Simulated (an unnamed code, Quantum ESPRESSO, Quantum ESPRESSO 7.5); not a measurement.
**Complex bands of SrZrO3, cubic perovskite type, lattice constant set to 4.305 Å**

Wanted: the complex band structure of SrZrO3, cubic perovskite type, lattice constant set to 4.305 Å, as for a tunnel barrier.

Method: plane-wave DFT, PBE, SG15 norm-conserving pseudopotentials (cross-check by the unnamed code with PAW datasets), in Quantum ESPRESSO 7.5.

The structure was built from a prototype and need not be the compound's stable phase.

**1. The starting structure**

It takes space group Pm-3m (No. 221, cubic). Conventional cell: a = 4.305 Å, b = 4.305 Å, c = 4.305 Å, α = 90.00°, β = 90.00°, γ = 90.00°. Nearest to Sr lie 12 O at 3.04 Å. O has 2 Zr at 2.15 Å and 4 Sr at 3.04 Å nearest. Nearest to Zr lie 6 O at 2.15 Å. Farther neighbours and most contacts between anions are not listed.

**2. SCF with pw.x**

pwcond needs a cell whose third axis lies along the current and stands perpendicular to the other two.

The input, scf.in:

```
&control
  prefix = 'scf'
  outdir = './out'
  pseudo_dir = './pseudo'
  calculation = 'scf'
  tprnfor = .true.
/
&system
  ibrav = 0
  nat = 5
  ntyp = 3
  ecutwfc = 60
  ecutrho = 240
  occupations = 'fixed'
  nbnd = 24
/
&electrons
  conv_thr = 1e-09
  mixing_beta = 0.6
  electron_maxstep = 120
/
ATOMIC_SPECIES
  Sr  87.6200  Sr_ONCV_PBE-1.2.upf
  O   15.9990  O_ONCV_PBE-1.2.upf
  Zr  91.2240  Zr_ONCV_PBE-1.2.upf
CELL_PARAMETERS angstrom
  4.30500000000000 0.00000000000000 0.00000000000000
  0.00000000000000 4.30500000000000 0.00000000000000
  0.00000000000000 0.00000000000000 4.30500000000000
ATOMIC_POSITIONS crystal
  Sr  0.000000000000 0.000000000000 0.000000000000
  O   0.500000000000 0.500000000000 0.000000000000
  Zr  0.500000000000 0.500000000000 0.500000000000
  O   0.500000000000 0.000000000000 0.500000000000
  O   0.000000000000 0.500000000000 0.500000000000
K_POINTS automatic
  6 6 6 0 0 0
```

On the command line:

```
OMP_NUM_THREADS=1 mpirun -n 2 pw.x -nk 2 -in scf.in > scf.out
```

Log:

```text
Program PWSCF v.7.5 starts
[citation notice left out]

     Parallel version (MPI & OpenMP), running on       2 processor cores
     Number of MPI processes:                 2
     Threads/MPI process:                     1

     MPI processes distributed on     1 nodes
[...]
Current dimensions of program PWSCF are:
     Max number of different atomic species (ntypx) = 10
     Max number of k-points (npk) =  40000
     Max angular momentum in pseudopotentials (lmaxx) =  4
     Message from routine setup:
     using ibrav=0 with symmetry is DISCOURAGED, use correct ibrav instead

     K-points division:     npool     =       2
     Subspace diagonalization in iterative solution of the eigenvalue problem:
     a serial algorithm will be used

     G-vector sticks info
     --------------------
     sticks:   dense  smooth     PW     G-vecs:    dense   smooth      PW
     Sum        1265    1265    373                33833    33833    5449

     Using Slab Decomposition

     bravais-lattice index     =            0
     lattice parameter (alat)  =       8.1353  a.u.
     unit-cell volume          =     538.4137 (a.u.)^3
     number of atoms/cell      =            5
     number of atomic types    =            3
     number of electrons       =        40.00
     number of Kohn-Sham states=           24
     kinetic-energy cutoff     =      60.0000  Ry
     charge density cutoff     =     240.0000  Ry
     scf convergence threshold =      1.0E-09
     mixing beta               =       0.6000
     number of iterations used =            8  plain     mixing
     Exchange-correlation= PBE
                           (   1   4   3   4   0   0   0)

     celldm(1)=   8.135271  celldm(2)=   0.000000  celldm(3)=   0.000000
     celldm(4)=   0.000000  celldm(5)=   0.000000  celldm(6)=   0.000000

     crystal axes: (cart. coord. in units of alat)
               a(1) = (   1.000000   0.000000   0.000000 )
               a(2) = (   0.000000   1.000000   0.000000 )
               a(3) = (   0.000000   0.000000   1.000000 )

     reciprocal axes: (cart. coord. in units 2 pi/alat)
               b(1) = (  1.000000  0.000000  0.000000 )
               b(2) = (  0.000000  1.000000  0.000000 )
               b(3) = (  0.000000  0.000000  1.000000 )

     PseudoPot. # 1 for Sr read from file:
     ./pseudo/Sr_ONCV_PBE-1.2.upf
     Pseudo is Norm-conserving, Zval = 10.0
     Generated using ONCVPSP code by D. R. Hamann
     Using radial grid of  602 points,  6 beta functions with:
                l(1) =   0
                l(2) =   0
                l(3) =   1
                l(4) =   1
                l(5) =   2
                l(6) =   2

     PseudoPot. # 2 for O  read from file:
     ./pseudo/O_ONCV_PBE-1.2.upf
     Pseudo is Norm-conserving, Zval =  6.0
     Generated using ONCVPSP code by D. R. Hamann
     Using radial grid of  602 points,  4 beta functions with:
                l(1) =   0
                l(2) =   0
                l(3) =   1
                l(4) =   1

     PseudoPot. # 3 for Zr read from file:
     ./pseudo/Zr_ONCV_PBE-1.2.upf
     Pseudo is Norm-conserving, Zval = 12.0
     Generated using ONCVPSP code by D. R. Hamann
     Using radial grid of  602 points,  6 beta functions with:
                l(1) =   0
                l(2) =   0
                l(3) =   1
                l(4) =   1
                l(5) =   2
                l(6) =   2

     atomic species   valence    mass     pseudopotential
     Sr               10.00    87.62000     Sr( 1.00)
     O                 6.00    15.99900     O ( 1.00)
     Zr               12.00    91.22400     Zr( 1.00)

     48 Sym. Ops., with inversion, found

   Cartesian axes

     site n.     atom                  positions (alat units)
         1        Sr     tau(   1) = (   0.0000000   0.0000000   0.0000000  )
         2        O      tau(   2) = (   0.5000000   0.5000000   0.0000000  )
         3        Zr     tau(   3) = (   0.5000000   0.5000000   0.5000000  )
         4        O      tau(   4) = (   0.5000000   0.0000000   0.5000000  )
         5        O      tau(   5) = (   0.0000000   0.5000000   0.5000000  )

     number of k points=    20
                       cart. coord. in units 2pi/alat
        k(    1) = (   0.0000000   0.0000000   0.0000000), wk =   0.0092593
        k(    2) = (   0.0000000   0.0000000   0.1666667), wk =   0.0555556
        k(    3) = (   0.0000000   0.0000000   0.3333333), wk =   0.0555556
        k(    4) = (   0.0000000   0.0000000  -0.5000000), wk =   0.0277778
        k(    5) = (   0.0000000   0.1666667   0.1666667), wk =   0.1111111
        k(    6) = (   0.0000000   0.1666667   0.3333333), wk =   0.2222222
        k(    7) = (   0.0000000   0.1666667  -0.5000000), wk =   0.1111111
        k(    8) = (   0.0000000   0.3333333   0.3333333), wk =   0.1111111
        k(    9) = (   0.0000000   0.3333333  -0.5000000), wk =   0.1111111
        k(   10) = (   0.0000000  -0.5000000  -0.5000000), wk =   0.0277778
[...]
k(   20) = (  -0.5000000  -0.5000000  -0.5000000), wk =   0.0092593

     Dense  grid:    33833 G-vectors     FFT dimensions: (  45,  45,  45)

     Estimated max dynamical RAM per process >      53.33 MB

     Estimated total dynamical RAM >      98.41 MB

     Initial potential from superposition of free atoms

     starting charge      39.5637, renormalised to      40.0000
     Starting wfcs are random

     total cpu time spent up to now is        1.2 secs

     per-process dynamical memory:    41.5 Mb

     Self-consistent Calculation

     iteration #  1     ecut=    60.00 Ry     beta= 0.60
     Davidson diagonalization with overlap
     ethr =  1.00E-02,  avg # of iterations = 10.6

     total cpu time spent up to now is        6.2 secs

     total energy              =    -253.17507936 Ry
     estimated scf accuracy    <       1.18025329 Ry

     iteration #  2     ecut=    60.00 Ry     beta= 0.60
[...]
total energy              =    -253.37862086 Ry
     estimated scf accuracy    <       1.45309264 Ry

     iteration #  3     ecut=    60.00 Ry     beta= 0.60
[...]
total energy              =    -253.66821422 Ry
     estimated scf accuracy    <       0.01353274 Ry

     iteration #  4     ecut=    60.00 Ry     beta= 0.60
[...]
total energy              =    -253.67271189 Ry
     estimated scf accuracy    <       0.01246890 Ry

     iteration #  5     ecut=    60.00 Ry     beta= 0.60
[...]
total energy              =    -253.67514310 Ry
     estimated scf accuracy    <       0.00009228 Ry

     iteration #  6     ecut=    60.00 Ry     beta= 0.60
[...]
total energy              =    -253.67524327 Ry
     estimated scf accuracy    <       0.00000645 Ry

     iteration #  7     ecut=    60.00 Ry     beta= 0.60
[...]
total energy              =    -253.67524419 Ry
     estimated scf accuracy    <       0.00000116 Ry

     iteration #  8     ecut=    60.00 Ry     beta= 0.60
[...]
total energy              =    -253.67524448 Ry
     estimated scf accuracy    <       0.00000011 Ry

     iteration #  9     ecut=    60.00 Ry     beta= 0.60
[...]
total energy              =    -253.67524451 Ry
     estimated scf accuracy    <       0.00000022 Ry

     iteration # 10     ecut=    60.00 Ry     beta= 0.60
[...]
total energy              =    -253.67524452 Ry
     estimated scf accuracy    <       0.00000003 Ry

     iteration # 11     ecut=    60.00 Ry     beta= 0.60
[...]
End of self-consistent calculation

          k = 0.0000 0.0000 0.0000 (  4169 PWs)   bands (ev):

   -39.8678 -26.1851 -17.9309 -17.9309 -17.9309  -8.6346  -8.2371  -8.2371
    -8.0882  -8.0882  -8.0882   5.8783   5.8783   5.8783   6.8492   6.8492
     6.8492   7.2938   7.2938   7.2938  10.7863  10.7863  10.7863  11.5678

          k = 0.0000 0.0000 0.1667 (  4200 PWs)   bands (ev):

   -39.8673 -26.1840 -17.9724 -17.9298 -17.9298  -8.7264  -8.2359  -8.1617
    -8.0857  -8.0857  -7.8829   5.5403   5.8505   5.8505   6.6191   6.6191
     6.6571   6.7006   7.2319   7.2319  10.8593  11.2949  11.2949  12.0919

          k = 0.0000 0.0000 0.3333 (  4216 PWs)   bands (ev):

   -39.8663 -26.1819 -18.0532 -17.9277 -17.9277  -8.9132  -8.2283  -8.0807
    -8.0807  -7.8016  -7.6593   4.6486   5.8278   5.8278   5.9411   6.1969
     6.1969   6.4399   7.1627   7.1627  11.0215  12.3013  12.3014  13.0913

          k = 0.0000 0.0000-0.5000 (  4220 PWs)   bands (ev):

   -39.8658 -26.1808 -18.0925 -17.9266 -17.9266  -8.9923  -8.2228  -8.0782
    -8.0782  -7.5933  -7.5794   4.1518   5.7242   5.8919   5.8919   5.9382
     5.9382   6.3289   7.1355   7.1355  11.1130  12.8576  12.8576  13.5447

          k = 0.0000 0.1667 0.1667 (  4196 PWs)   bands (ev):

   -39.8668 -26.1829 -17.9718 -17.9713 -17.9288  -8.7172  -8.3157  -8.1537
    -8.0829  -7.8612  -7.8554   5.3787   5.6232   5.8243   6.0943   6.4504
     6.6135   6.7491   6.9823   7.1234  11.3274  11.3846  11.6142  12.5171

          k = 0.0000 0.1667 0.3333 (  4216 PWs)   bands (ev):

   -39.8658 -26.1807 -18.0526 -17.9697 -17.9267  -8.8206  -8.2650  -8.1051
    -8.0773  -7.6782  -7.6375   4.6404   5.1762   5.6983   5.7841   6.0951
     6.2434   6.6950   6.9631   7.0121  11.4924  12.3339  12.4232  13.3906

[...]
highest occupied, lowest unoccupied level (ev):     7.6897   10.7863

!    total energy              =    -253.67524453 Ry
     estimated scf accuracy    <          5.3E-10 Ry

     The total energy is the sum of the following terms:
     one-electron contribution =     -75.71060931 Ry
     hartree contribution      =      56.39290260 Ry
     xc contribution           =     -41.59585722 Ry
     ewald contribution        =    -192.76168060 Ry

     convergence has been achieved in  11 iterations

     Forces acting on atoms (cartesian axes, Ry/au):

     atom    1 type  1   force =     0.00000000    0.00000000    0.00000000
     atom    2 type  2   force =     0.00000000    0.00000000    0.00000000
     atom    3 type  3   force =     0.00000000    0.00000000    0.00000000
     atom    4 type  2   force =     0.00000000    0.00000000    0.00000000
     atom    5 type  2   force =     0.00000000    0.00000000    0.00000000

     Total force =     0.000000     Total SCF correction =     0.000000

[...]
=------------------------------------------------------------------------------=
   JOB DONE.
=------------------------------------------------------------------------------=
```

Elapsed: 27 s, on 2 MPI ranks of Intel Xeon Platinum 8259CL at 2.50GHz (Skylake/Cascade Lake), shared host; peak memory 0.19 GiB.

Numbers from this step:

- free energy: -3451.4275 eV
- valence top, on the run's zero: 7.690 eV
- conduction bottom, on the run's zero: 10.79 eV
- gap by band count: 3.097 eV

The run needed 11 iterations to bring the estimated error under 1e-09 Ry.

[end of part 1 of 4]

[Logs are printed without paths, hosts, clocks, repeated set-up lines and the standing remarks that a program may print on its own settings, such as how far it seeks lower states.]

[Hosts, paths, dates, database ids (printed as entryN), source tags and the programs' standing remarks are cut or masked in the printed files.]

[Maps of the electrostatic potential energy from the unnamed code leave out the sawtooth potential of an applied field or a dipole correction, so their vacuum need not be flat; planar profiles and work functions include it.]
